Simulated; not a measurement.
Records of electronic-structure calculations.

```
! title: 1T-SiSTe monolayer in a perpendicular field
! method: plane-wave DFT, PBE-D3(BJ), built-in PAW (and 1 further level or step)
! program: unnamed code
! settings of one run: cutoff 420 eV, 18×18×1 k-mesh, smearing width 0.02585 eV, 1 layers, stack 1T-SiSTe monolayer
! cost: 4 runs, 79 s in all on 2 threads of Arm Neoverse V2, shared host (the runs of this entry)
! notes: The program’s warnings: xc potential rough in thin density. There is no gap over 0.03 eV, with or without the field. Spin-orbit coupling is left out, which matters for the bands of elements this heavy.
! gap without field: none
! work function, upper face: 4.93 eV
! step between the vacuum levels: 0.683 eV
! equivalent conductor thickness, atoms held: 5.37 Å
CELL_PARAMETERS angstrom
3.48930 0.00000 0.00000
-1.74465 3.02183 0.00000
0.00000 0.00000 21.01716
ATOMIC_POSITIONS crystal
Te 0.66667 0.33333 0.42822
Si 0.00000 0.00000 0.51259
S 0.33333 0.66667 0.57178
```

[Logs are printed without paths, hosts, clocks, repeated set-up lines and the standing remarks that a program may print on its own settings, such as how far it seeks lower states.]

[Hosts, paths, dates, database ids (printed as entryN), source tags and the programs' standing remarks are cut or masked in the printed files.]

[Maps of the electrostatic potential energy from the program leave out the sawtooth potential of an applied field or a dipole correction, so their vacuum need not be flat; planar profiles and work functions include it.]
